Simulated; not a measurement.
Entries from a set of simulations; values are calculated unless marked as measured.

```json
{"subject": "The 2H-MoS2 monolayer under a gate", "lattice_ang": [[3.154, -0.0, 0.0], [-1.577, 2.7314, -0.0], [0.0, 0.0, 36.4349]], "atoms": [["S", 0.3333, 0.6667, 0.457], ["Mo", 0.0, 1.0, 0.5], ["S", 0.3333, 0.6667, 0.543]], "method": "plane-wave DFT, PBE-D3(BJ), built-in PAW (set soft_1); PAW set soft_1 (and 2 further levels or steps)", "program": "unnamed code", "settings_of_one_run": "cutoff 420 eV, 54×54×1 k-mesh, Fermi-Dirac occupations, smearing width 0.02585 eV, 1 layers, stack 2H-MoS2 monolayer, gates one, above, added electrons 0, PAW set soft 1, distance from the layer to a gate 5 Å", "cost": "12 runs, 18 min in all on 4 threads of Arm Neoverse V1, shared host (the runs of this entry)", "notes": "The program’s warnings: xc potential rough in thin density. Spin-orbit coupling is left out, which matters for the bands of elements this heavy.", "results": {"gap_with_uncharged_gates": "1.78 eV", "gate_voltage_at_10x1e13_holes_per_cm2": "-8.28 V", "fermi_level_shift_at_10x1e13_holes_per_cm2": "-0.94 eV", "gate_voltage_at_10x1e13_electrons_per_cm2": "+8.00 V", "fermi_level_shift_at_10x1e13_electrons_per_cm2": "+0.96 eV", "total_capacitance_near_8x1e13_holes_per_cm2": "2.17 µF/cm²", "mean_quantum_capacitance_near_2x1e13_electrons_per_cm2": "65 µF/cm²"}}
```

[Logs are printed without paths, hosts, clocks, repeated set-up lines and the standing remarks that a program may print on its own settings, such as how far it seeks lower states.]

[Hosts, paths, dates, database ids (printed as entryN), source tags and the programs' standing remarks are cut or masked in the printed files.]

[Maps of the electrostatic potential energy from the program leave out the sawtooth potential of an applied field or a dipole correction, so their vacuum need not be flat; planar profiles and work functions include it.]
